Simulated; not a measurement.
# Calculated records

```cif
data_re
_symmetry_space_group_name_H-M 'P 1'
_symmetry_Int_Tables_number 1
_cell_length_a 2.7608
_cell_length_b 2.7608
_cell_length_c 63.3320
_cell_angle_alpha 90.000
_cell_angle_beta 90.000
_cell_angle_gamma 120.000
_cell_volume 418.05
loop_
_atom_site_label
_atom_site_type_symbol
_atom_site_fract_x
_atom_site_fract_y
_atom_site_fract_z
_atom_site_occupancy
Re1 Re 0.33333 0.66667 0.11053 1
Re2 Re 0.66667 0.33333 0.14573 1
Re3 Re 0.33333 0.66667 0.18092 1
Re4 Re 0.66667 0.33333 0.21612 1
Re5 Re 0.33333 0.66667 0.25132 1
Re6 Re 0.66667 0.33333 0.28651 1
Re7 Re 0.33333 0.66667 0.32171 1
Re8 Re 0.66667 0.33333 0.35691 1
Re9 Re 0.33333 0.66667 0.39211 1
Re10 Re 0.66667 0.33333 0.42730 1
Re11 Re 0.33333 0.66667 0.46250 1
Re12 Re 0.33333 0.66667 0.53750 1
Re13 Re 0.66667 0.33333 0.57270 1
Re14 Re 0.33333 0.66667 0.60789 1
Re15 Re 0.66667 0.33333 0.64309 1
Re16 Re 0.33333 0.66667 0.67829 1
Re17 Re 0.66667 0.33333 0.71349 1
Re18 Re 0.33333 0.66667 0.74868 1
Re19 Re 0.66667 0.33333 0.78388 1
Re20 Re 0.33333 0.66667 0.81908 1
Re21 Re 0.66667 0.33333 0.85427 1
Re22 Re 0.33333 0.66667 0.88947 1
_calc_subject 'Current across vacuum gaps: Re(0001) / 4.75 Å vacuum / Re(0001) and others'
_calc_method 'plane-wave DFT, PBEsol, PAW files; density and current solved under bias between two reservoirs (Landauer), atoms on ideal sites; PAW set soft_1'
_calc_program 'unnamed code'
_calc_settings_of_one_run 'cutoff 420 eV, 8×8×1 k-mesh, Fermi-Dirac occupations, smearing width 0.1 eV, left face Re(0001), right face Re(0001), gap 4.75 A, plane to plane, PAW set soft 1'
_calc_cost '3 runs, 19 min in all on 4 threads of Arm Neoverse V1, shared host (the runs of this entry)'
_calc_notes 'The program’s warnings: xc potential rough in thin density. That is far under a work function; overlap of the surface potentials can’t be assumed to explain it, and resonant states of the two faces may carry the current. Spin-orbit coupling is left out, which matters for Re.'
_calc_i_v_at_0p6_v_gap_3p25_a '0.3675 G0 per cell'
_calc_i_v_at_0p6_v_gap_4p75_a '0.08255 G0 per cell'
_calc_i_v_at_0p6_v_gap_6p5_a '0.005891 G0 per cell'
_calc_decay_constant_beta_over_all_gaps '1.28 Å⁻¹'
_calc_decay_constant_beta_between_the_two_widest_gaps '1.51 Å⁻¹'
_calc_apparent_barrier_2beta_2_8m_from_the_widest_gaps '2.17 eV'
```

[Logs are printed without paths, hosts, clocks, repeated set-up lines and the standing remarks that a program may print on its own settings, such as how far it seeks lower states.]

[Hosts, paths, dates, database ids (printed as entryN), source tags and the programs' standing remarks are cut or masked in the printed files.]
